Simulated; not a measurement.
## Simulated STM of Au(111)-(2x1)-K surface alloy

What would an STM show on Au(111)-(2x1)-K surface alloy at several biases?

Program: an electronic-structure code. Level of theory: plane-wave DFT, PBE-D3(BJ), built-in PAW, in the first sound run; inputs show where later runs differ. Results are calculated unless marked as measured.

### 1. The structure

The cell holds 8 atoms: 7 Au and 1 K. Cell: a = 5.770 Å, b = 2.885 Å, c = 25.439 Å, α = 90.0°, β = 90.0°, γ = 60.0°. Vacuum lies along c.

### 2. Relaxing the slab

The structure is relaxed first, because levels and dipoles at a surface follow the positions of the outer atoms.

Input file input.yaml:

```yaml
crystal:
  lattice:
    - [5.7699913345, 0.0, 0.0]
    - [1.4424978336, 2.4984795376, 0.0]
    - [0.0, 0.0, 25.4387672949]
  atoms:
    - { symbol: Au, position: [0.0, 0.0, 0.3341356875] }
    - { symbol: Au, position: [0.5, 0.0, 0.3341356875] }
    - { symbol: Au, position: [0.16666667, 0.33333333, 0.4267340855] }
    - { symbol: Au, position: [0.66666667, 0.33333333, 0.4267340855] }
    - { symbol: Au, position: [0.33333333, 0.66666667, 0.5193324835] }
    - { symbol: Au, position: [0.83333333, 0.66666667, 0.5193324835] }
    - { symbol: Au, position: [0.0, 0.0, 0.6119308815] }
    - { symbol: K, position: [0.5, 0.0, 0.6658643125] }
kpoints:
  mp_grid: { grid: [6, 11, 1] }
hamiltonian:
  xc: pbe
  dispersion: d3bj
scf:
  occupations: { method: fermi_dirac, width: 0.1 }
  convergence: { dr2_threshold: 1.0e-08 }
efield:
  axis: 3
  dipole_correction: true
  ramp_position: 0.97
  ramp_width: 0.06
relax:
  f_tol: 0.015
  max_steps: 90
  constraints: [{ sites: [0, 1, 2, 3] }]
output:
  write_potential: true
  write_density: true
  volumetric_format: npy
```

On the command line:

```
$ dft run input.yaml --threads 4 --pin off --max-ram 6144MiB --backend cpu --events-out ev --progress --plain --runs-dir out
```

Numbers of over 12 decimals in the logs are rounded to 6 here.

The program printed:

```text
Warning: crystal.symmetry: narrowed to the stabiliser of the k-point mesh — unitary ops 2 → 1; excluded 1 operation that carries a point of the 6×11×1 mesh (shift [0, 0, 0]) off the mesh (the run samples exactly the mesh kpoints.mp_grid names, as under crystal.symmetry.detect: false, and its converged state has the mesh's symmetry, not the crystal's; ε∞, the Born charges and the force constants of a linear response (`dielectric:` by the response, `phonons.method: dfpt`) are averaged over those of the crystal's operations that the state keeps within a tolerance, where `mesh_tensors`, `unaveraged_element` or `gamma_mean_max_change_ev_ang2` stands beside them; [rest of the remark cut]
Engine: dft, aarch64-unknown-linux-gnu
Pseudopotentials: kind: paw
Pseudopotential: Au, paw, valence charge 19, recommended cutoff 420 eV (normal), Au.paw
Pseudopotential: K, paw, valence charge 9, recommended cutoff 420 eV (normal), K.paw
Functional definition: PBE
  parameter kappa = 0.804
  parameter beta = 0.066725
  exchange = pbe_x(kappa = kappa, mu = beta*pi^2/3)
  correlation = pbe_c(beta = beta)
Crystal: 8 atoms, lattice volume = 366.730 Å³
Basis set: ecut = 420 eV, 7209 PW (Γ), exchange–correlation on 80×40×360 points (8 copies of the dense FFT grid, shifted against one another)
Bands: 86, of which v1, the nominal top of the filled ones, is band 71 counted from 1 (70 counted from 0)
Symmetry: 1 space group operations
k-points: 34 of 66 (time reversal used)
Non-local potential: Au, projectors of the file, l = 0: 3, l = 1: 2, l = 2: 2, l = 3: 1
Non-local potential: K, projectors of the file, l = 0: 3, l = 1: 2, l = 2: 2
PAW form: soft (Blöchl's): semilocal exchange-correlation on the pseudo side does not see the compensation charge
PAW one-centre angular grid: Au, 590 points (default); XC on 64 Gauss nodes
PAW one-centre angular grid: K, 110 points (default); XC on 64 Gauss nodes
Initial density: superposition of atomic densities (neutral atoms: chi_scale 0, normalization atom), corrected by the library's trained network
Initial wavefunctions: pseudopotential atomic-orbital guess
Functional: x = pbe(κ = 0.804, μ = 0.219515), c = pbe(β = 0.066725)
SCF iter   1: F=—  HF=-93585.965271 eV  |F-HF|=—  |Δ(HF+E_count)|=         —  Δρ=2.87e-3  dr2=8.78e-1  ethr=1.77e-3  p=0.128 e·Å  D=6.31e-2 V/Å  ΔV_dip=-1.61 eV  dr2_dipole=7.65e-1  V_vac-E_F(+/−)=3.07/4.67 eV  ⟨swp⟩=8.4  Hψ=12886  notcnv=0  defer=65
efield: sawtooth ramp at fractional position 0.9700 (set: `efield.ramp_position`, or a place that a band, a saddle search or an elastic batch's reference lends), width 0.0600; the density the first Hamiltonian is built on has a dipole p = 0.128 e·Å; the dipole correction subtracts the counter field D = 6.31e-2 V/Å, which shifts the + side's vacuum level by -1.61 eV against the − side's; the planar-averaged density in the ramp window peaks in size at 2.7e-5 e/Å³
preconditioner: auto → LDOS  [metal: Δε(μ)=0.023 eV  Ē_g=8.757 eV  σ=0.100 eV  W_gap=0.06  n_scr=62 (ndim 8)  ℏωp=17.8 eV  f_vac=0.557  D(μ)=2.19/eV (n_scr^D=8)  β→1.0]
SCF iter   2: F=—  HF=-93585.953340 eV  |F-HF|=—  |Δ(HF+E_count)|=   1.19e-2  Δρ=3.14e-3  dr2=4.65e-1  ethr=6.18e-4  p=0.316 e·Å  D=1.56e-1 V/Å  ΔV_dip=-3.96 eV  dr2_dipole=3.64e-1  V_vac-E_F(+/−)=1.43/5.39 eV  ⟨swp⟩=2.7  Hψ=4279  notcnv=0  defer=163
SCF iter   3: F=—  HF=-93585.913380 eV  |F-HF|=—  |Δ(HF+E_count)|=   4.00e-2  Δρ=5.33e-4  dr2=3.56e-3  ethr=3.28e-4  p=0.247 e·Å  D=1.22e-1 V/Å  ΔV_dip=-3.10 eV  dr2_dipole=2.31e-3  V_vac-E_F(+/−)=2.06/5.16 eV  ⟨swp⟩=2.1  Hψ=4581  notcnv=0  defer=160
SCF iter   4: F=—  HF=-93585.913423 eV  |F-HF|=—  |Δ(HF+E_count)|=   4.28e-5  Δρ=2.46e-4  dr2=6.69e-4  ethr=2.50e-6  p=0.259 e·Å  D=1.28e-1 V/Å  ΔV_dip=-3.25 eV  dr2_dipole=2.95e-4  V_vac-E_F(+/−)=1.92/5.17 eV  ⟨swp⟩=2.1  Hψ=4670  notcnv=0  defer=154
SCF iter   5: F=—  HF=-93585.913411 eV  |F-HF|=—  |Δ(HF+E_count)|=   1.21e-5  Δρ=1.19e-4  dr2=1.81e-4  ethr=4.71e-7  p=0.264 e·Å  D=1.30e-1 V/Å  ΔV_dip=-3.32 eV  dr2_dipole=9.97e-7  V_vac-E_F(+/−)=1.87/5.19 eV  ⟨swp⟩=2.0  Hψ=4177  notcnv=0  defer=154
SCF iter   6: F=—  HF=-93585.913425 eV  |F-HF|=—  |Δ(HF+E_count)|=   1.41e-5  Δρ=4.89e-5  dr2=3.07e-5  ethr=1.27e-7  p=0.266 e·Å  D=1.31e-1 V/Å  ΔV_dip=-3.34 eV  dr2_dipole=2.28e-6  V_vac-E_F(+/−)=1.84/5.18 eV  ⟨swp⟩=2.0  Hψ=4157  notcnv=0  defer=154
SCF iter   7: F=—  HF=-93585.913433 eV  |F-HF|=—  |Δ(HF+E_count)|=   7.95e-6  Δρ=1.90e-5  dr2=7.67e-6  ethr=2.16e-8  p=0.268 e·Å  D=1.32e-1 V/Å  ΔV_dip=-3.36 eV  dr2_dipole=3.38e-6  V_vac-E_F(+/−)=1.82/5.18 eV  ⟨swp⟩=2.3  Hψ=4232  notcnv=0  defer=154
SCF iter   8: F=—  HF=-93585.913395 eV  |F-HF|=—  |Δ(HF+E_count)|=   3.72e-5  Δρ=7.29e-6  dr2=5.34e-7  ethr=5.40e-9  p=0.269 e·Å  D=1.33e-1 V/Å  ΔV_dip=-3.37 eV  dr2_dipole=8.00e-8  V_vac-E_F(+/−)=1.81/5.18 eV  ⟨swp⟩=2.2  Hψ=4282  notcnv=0  defer=154
SCF iter   9: F=—  HF=-93585.913396 eV  |F-HF|=—  |Δ(HF+E_count)|=   3.34e-7  Δρ=2.61e-6  dr2=4.60e-8  ethr=3.76e-10  p=0.269 e·Å  D=1.33e-1 V/Å  ΔV_dip=-3.37 eV  dr2_dipole=1.35e-9  V_vac-E_F(+/−)=1.81/5.18 eV  ⟨swp⟩=2.4  Hψ=4268  notcnv=0  defer=154
SCF iter  10: F=-93585.913396 eV  HF=-93585.913396 eV  |F-HF|=4.74e-9  |Δ(HF+E_count)|=   5.20e-8  Δρ=1.06e-6  dr2=9.58e-9  ethr=7.04e-12  p=0.269 e·Å  D=1.33e-1 V/Å  ΔV_dip=-3.37 eV  dr2_dipole=1.89e-9  V_vac-E_F(+/−)=1.81/5.18 eV  ⟨swp⟩=10.6  Hψ=20736  notcnv=0
SCF 1 converged in 10 iterations: F = -93585.913396 eV  dr2 = 9.58e-9
  greatest PAW one-centre occupation: 1.000 electrons in one spin orbital (limit 2), on the Au atom at site 5 (counted from 0), in its partial waves of l = 0
relax step   1: F+E_penalty+E_count = -93585.91339574 eV  Δ(F+E_penalty+E_count) = +0.000e0 eV  max|allowed force component| = 3.611e-1 eV/Å  Δτ_max = 0.0000 Å  (10 SCF iters, accepted)
Initial density: handed on by an earlier stage of this run
Initial wavefunctions: those handed on with the density
iter 1 solved again at ethr=2.86e-5 eV; its pass at ethr=3.10e-3 eV (dr2=4.07e-2 eV) is discarded
SCF iter   1: F=—  HF=-93585.928845 eV  |F-HF|=—  |Δ(HF+E_count)|=         —  Δρ=3.90e-3  dr2=3.91e-2  ethr=2.86e-5  p=0.269 e·Å  D=1.33e-1 V/Å  ΔV_dip=-3.37 eV  dr2_dipole=2.88e-4  V_vac-E_F(+/−)=1.84/5.22 eV  ⟨swp⟩=2.0  Hψ=12389  notcnv=0  defer=136
[...]
SCF iter   7: F=—  HF=-93585.958946 eV  |F-HF|=—  |Δ(HF+E_count)|=   6.45e-5  Δρ=4.89e-6  dr2=1.85e-7  ethr=2.47e-9  p=0.269 e·Å  D=1.33e-1 V/Å  ΔV_dip=-3.38 eV  dr2_dipole=6.41e-8  V_vac-E_F(+/−)=1.81/5.18 eV  ⟨swp⟩=2.0  Hψ=4267  notcnv=0  defer=150
SCF iter   8: F=—  HF=-93585.958946 eV  |F-HF|=—  |Δ(HF+E_count)|=   3.45e-9  Δρ=1.75e-6  dr2=2.42e-8  ethr=1.30e-10  p=0.269 e·Å  D=1.33e-1 V/Å  ΔV_dip=-3.37 eV  dr2_dipole=1.98e-9  V_vac-E_F(+/−)=1.81/5.18 eV  ⟨swp⟩=3.1  Hψ=6615  notcnv=0  defer=150
SCF iter   9: F=-93585.958946 eV  HF=-93585.958946 eV  |F-HF|=2.02e-9  |Δ(HF+E_count)|=   8.45e-9  Δρ=6.50e-7  dr2=2.53e-9  ethr=7.04e-12  p=0.269 e·Å  D=1.33e-1 V/Å  ΔV_dip=-3.37 eV  dr2_dipole=3.63e-10  V_vac-E_F(+/−)=1.81/5.18 eV  ⟨swp⟩=9.9  Hψ=19189  notcnv=0
SCF 3 converged in 9 iterations: F = -93585.958946 eV  dr2 = 2.53e-9
relax step   3: F+E_penalty+E_count = -93585.95894608 eV  Δ(F+E_penalty+E_count) = -3.848e-2 eV  max|allowed force component| = 6.601e-2 eV/Å  Δτ_max = 0.1117 Å  (9 SCF iters, accepted)
SCF iter   1: F=—  HF=-93585.960670 eV  |F-HF|=—  |Δ(HF+E_count)|=         —  Δρ=6.18e-4  dr2=1.04e-3  ethr=7.58e-6  p=0.269 e·Å  D=1.33e-1 V/Å  ΔV_dip=-3.37 eV  dr2_dipole=4.03e-5  V_vac-E_F(+/−)=1.81/5.19 eV  ⟨swp⟩=3.1  Hψ=7410  notcnv=0  defer=148
efield: sawtooth ramp at fractional position 0.9700 (set: `efield.ramp_position`, or a place that a band, a saddle search or an elastic batch's reference lends), width 0.0600; the density the first Hamiltonian is built on has a dipole p = 0.269 e·Å; the dipole correction subtracts the counter field D = 1.33e-1 V/Å, which shifts the + side's vacuum level by -3.37 eV against the − side's; the planar-averaged density in the ramp window peaks in size at 2.4e-5 e/Å³
preconditioner: auto → LDOS  [metal: Δε(μ)=0.064 eV  Ē_g=8.616 eV  σ=0.100 eV  W_gap=0.16  n_scr=62 (ndim 8)  ℏωp=17.8 eV  f_vac=0.561  D(μ)=2.31/eV (n_scr^D=8)  β→1.0]
SCF iter   2: F=—  HF=-93585.960624 eV  |F-HF|=—  |Δ(HF+E_count)|=   4.55e-5  Δρ=3.36e-4  dr2=1.65e-3  ethr=7.34e-7  p=0.268 e·Å  D=1.32e-1 V/Å  ΔV_dip=-3.37 eV  dr2_dipole=3.46e-4  V_vac-E_F(+/−)=1.82/5.18 eV  ⟨swp⟩=2.1  Hψ=5396  notcnv=0  defer=148
SCF iter   3: F=—  HF=-93585.960378 eV  |F-HF|=—  |Δ(HF+E_count)|=   2.46e-4  Δρ=7.05e-5  dr2=4.14e-5  ethr=7.34e-7  p=0.268 e·Å  D=1.32e-1 V/Å  ΔV_dip=-3.36 eV  dr2_dipole=2.99e-6  V_vac-E_F(+/−)=1.82/5.18 eV  ⟨swp⟩=2.0  Hψ=4434  notcnv=0  defer=148
SCF iter   4: F=—  HF=-93585.960373 eV  |F-HF|=—  |Δ(HF+E_count)|=   5.41e-6  Δρ=8.15e-5  dr2=5.00e-5  ethr=2.92e-8  p=0.268 e·Å  D=1.32e-1 V/Å  ΔV_dip=-3.37 eV  dr2_dipole=3.78e-8  V_vac-E_F(+/−)=1.82/5.18 eV  ⟨swp⟩=3.0  Hψ=6236  notcnv=0  defer=148
SCF iter   5: F=—  HF=-93585.960355 eV  |F-HF|=—  |Δ(HF+E_count)|=   1.75e-5  Δρ=1.20e-5  dr2=1.18e-6  ethr=2.92e-8  p=0.268 e·Å  D=1.32e-1 V/Å  ΔV_dip=-3.37 eV  dr2_dipole=7.51e-9  V_vac-E_F(+/−)=1.82/5.18 eV  ⟨swp⟩=2.4  Hψ=4299  notcnv=0  defer=148
SCF iter   6: F=—  HF=-93585.960299 eV  |F-HF|=—  |Δ(HF+E_count)|=   5.60e-5  Δρ=4.18e-6  dr2=1.78e-7  ethr=8.34e-10  p=0.268 e·Å  D=1.32e-1 V/Å  ΔV_dip=-3.37 eV  dr2_dipole=5.86e-11  V_vac-E_F(+/−)=1.82/5.18 eV  ⟨swp⟩=2.5  Hψ=4530  notcnv=0  defer=148
SCF iter   7: F=—  HF=-93585.960299 eV  |F-HF|=—  |Δ(HF+E_count)|=   5.44e-9  Δρ=1.37e-6  dr2=1.52e-8  ethr=1.25e-10  p=0.268 e·Å  D=1.32e-1 V/Å  ΔV_dip=-3.37 eV  dr2_dipole=2.24e-9  V_vac-E_F(+/−)=1.82/5.18 eV  ⟨swp⟩=2.3  Hψ=4388  notcnv=0  defer=148
SCF iter   8: F=-93585.960299 eV  HF=-93585.960299 eV  |F-HF|=1.16e-9  |Δ(HF+E_count)|=   1.86e-9  Δρ=5.29e-7  dr2=2.40e-9  ethr=7.04e-12  p=0.268 e·Å  D=1.32e-1 V/Å  ΔV_dip=-3.37 eV  dr2_dipole=4.96e-10  V_vac-E_F(+/−)=1.82/5.18 eV  ⟨swp⟩=9.9  Hψ=19517  notcnv=0
SCF 4 converged in 8 iterations: F = -93585.960299 eV  dr2 = 2.40e-9
relax step   4: F+E_penalty+E_count = -93585.96029904 eV  Δ(F+E_penalty+E_count) = -1.353e-3 eV  max|allowed force component| = 7.889e-3 eV/Å  Δτ_max = 0.0194 Å  (8 SCF iters, accepted)
NSCF: frozen V_eff on 34 k-points
the band table was solved once a step of the walk had ended and its energy, with any forces and stress, was formed, with the checks that follow a solve (14606 applications of the Hamiltonian). They found nothing against the state; the energy, forces and stress were not computed again (output.eigenvalues in the input reference)
WARN: The output density's exchange-correlation potential varies sharply where the density is thin. Do not read a vacuum level from v_tot or v_xc, or from such a field of the output density. On a cell that repeats whose density bears no net charge and no dipole along the vacuum's axis use v_es (v_loc + v_h of the components); under efield.dipole_correction with no amplitude use v_es + v_field, which holds any externa [...]
SCF converged after 8 iterations
Free energy (F): -93585.960299 eV
Harris-Foulkes:  -93585.960299 eV  (|F-HF|=1.16e-9)
Internal energy: -93585.883008 eV  (E = F + TS)
E sigma→0 (E₀):  -93585.921653 eV
Entropy (-TS):   -0.077291 eV (-9.661 meV/atom)
Fermi energy:    5.147198 eV
Dipole field:    D = 0.132377 V/Å  (p = 0.268285 e·Å, saw-weighted, corrected)
Work function:   Φ+ = 1.8152 eV   Φ− = 5.1828 eV
Levels:          The Fermi level and band energies are counted from a zero that moves with the ramp; work functions are not
--- Per-component energies (eV) ---
  E_band       = -3583.030943
  E_kinetic    = 4489.733205
  E_local      = -228969.645151  (includes V_loc(G=0)·N_el)
  E_nonlocal   = 531.654347
  E_hartree    = 112500.580883
  E_xc         = -1730.528142
  E_vxc        = -2090.310732  (∫ρ·V_xc dr)
  E_paw        = -68729.390723  (= ΣΔE_a)
  E_vpaw       = -2561.517922  (= ΣTr[D̂ρ^β])
  E_aug_tail   = 0.010241  (compensation charges beyond the density's cutoff)
  E_efield     = 0.017757  (sawtooth field / dipole correction)
  E_vefield    = 15.902217  (∫n·V_field dr)
  E_ewald      = 88325.413572
  E_disp       = -3.728996  (pairwise vdW)
  E_smearing   = -0.077291  (= −TS)
  E_closure    = -0.000000  (closes the sum)
  Σ components = -93585.960299   (vs F -93585.960299, Δ=0.00e0)
--- Forces (eV/Å), atoms counted from 1 ---
  atom   1  Au    -0.00327912     0.00611956    -0.32082961
  atom   2  Au     0.00006398     0.00135114    -0.28105225
  atom   3  Au     0.00178230    -0.00352438     0.31071187
  atom   4  Au     0.00089569    -0.00342436     0.28832182
  atom   5  Au     0.00505606    -0.00298143     0.00107849
  atom   6  Au    -0.00139649     0.00055749    -0.00378044
  atom   7  Au    -0.00122580     0.00091769     0.00788905
  atom   8  K     -0.00189090     0.00098077    -0.00233494
  max |Σ_I F_I| component: 5.72e-6 eV/Å
--- Band table (eV; the first three rows and the last of 34) ---
  k-point 0: bands = [... 67 lower, 3.3229, 3.4747, 3.6706, 3.7204, 4.9630, 5.2618, 5.9271, 6.2635, ... 11 higher]
  k-point 1: bands = [... 67 lower, 3.1300, 3.1944, 3.4272, 4.1224, 5.1575, 5.5358, 5.9676, 6.2963, ... 11 higher]
  k-point 2: bands = [... 67 lower, 3.1596, 3.2950, 3.4340, 4.8468, 5.1927, 5.8790, 6.4446, 7.1757, ... 11 higher]
  k-point 33: bands = [... 67 lower, 4.4368, 4.8886, 5.9505, 6.1421, 6.7867, 7.4999, 7.9655, 8.1157, ... 11 higher]
--- Relaxed structure (4 steps of the walk, 4 accepted, 0 SCFs on fresh bases) ---
  F+E_penalty+E_count = -93585.96029904 eV   max|allowed force component| = 7.889e-3 eV/Å
  atoms:
    - { symbol: Au, position: [0.0, 0.0, 0.334136] }
    - { symbol: Au, position: [0.5, 0.0, 0.334136] }
    - { symbol: Au, position: [0.16666667, 0.333333, 0.426734] }
    - { symbol: Au, position: [0.66666667, 0.333333, 0.426734] }
    - { symbol: Au, position: [0.339936, 0.659418, 0.522195] }
    - { symbol: Au, position: [0.829792, 0.669897, 0.521041] }
    - { symbol: Au, position: [-0.00325487, 0.00320953, 0.612029] }
    - { symbol: K, position: [0.496920, 0.00288823, 0.658355] }
```

It took 92 s on 4 threads of Arm Neoverse V2, shared host; peak memory 1.3 GiB; 6.1 min of CPU time.

Step by step:

| step | energy less that of the first step (eV) | largest force component (eV/Å) |
| --- | --- | --- |
| 1 | 0.0000 | 0.3611 |
| 2 | -0.0071 | 0.3955 |
| 3 | -0.0455 | 0.0660 |
| 4 | -0.0469 | 0.0079 |

The atoms that moved most (Å):

```csv
atom,dx,dy,dz,length
K8,-0.014,0.007,-0.191,0.192
Au5,0.028,-0.018,0.073,0.080
Au6,-0.016,0.008,0.043,0.047
Au7,-0.014,0.008,0.003,0.016
```

Numbers from this step:

```yaml
energy_at_zero_smearing: -93585.9217 eV
work_function_upper_face: 1.815 eV
work_function_lower_face: 5.183 eV
dipole_along_the_normal: 0.2683 e·Å
step_between_the_vacuum_levels: -3.368 eV
```

The relaxation took 4 steps and lowered the energy by 0.047 eV; the largest force on the free atoms ends at 0.0079 eV/Å.

The work function of the upper face is 1.82 eV.

(Continued in part 2 of 3.)

[Logs are printed without paths, hosts, clocks, repeated set-up lines and the standing remarks that a program may print on its own settings, such as how far it seeks lower states.]

[Hosts, paths, dates, database ids (printed as entryN), source tags and the programs' standing remarks are cut or masked in the printed files.]
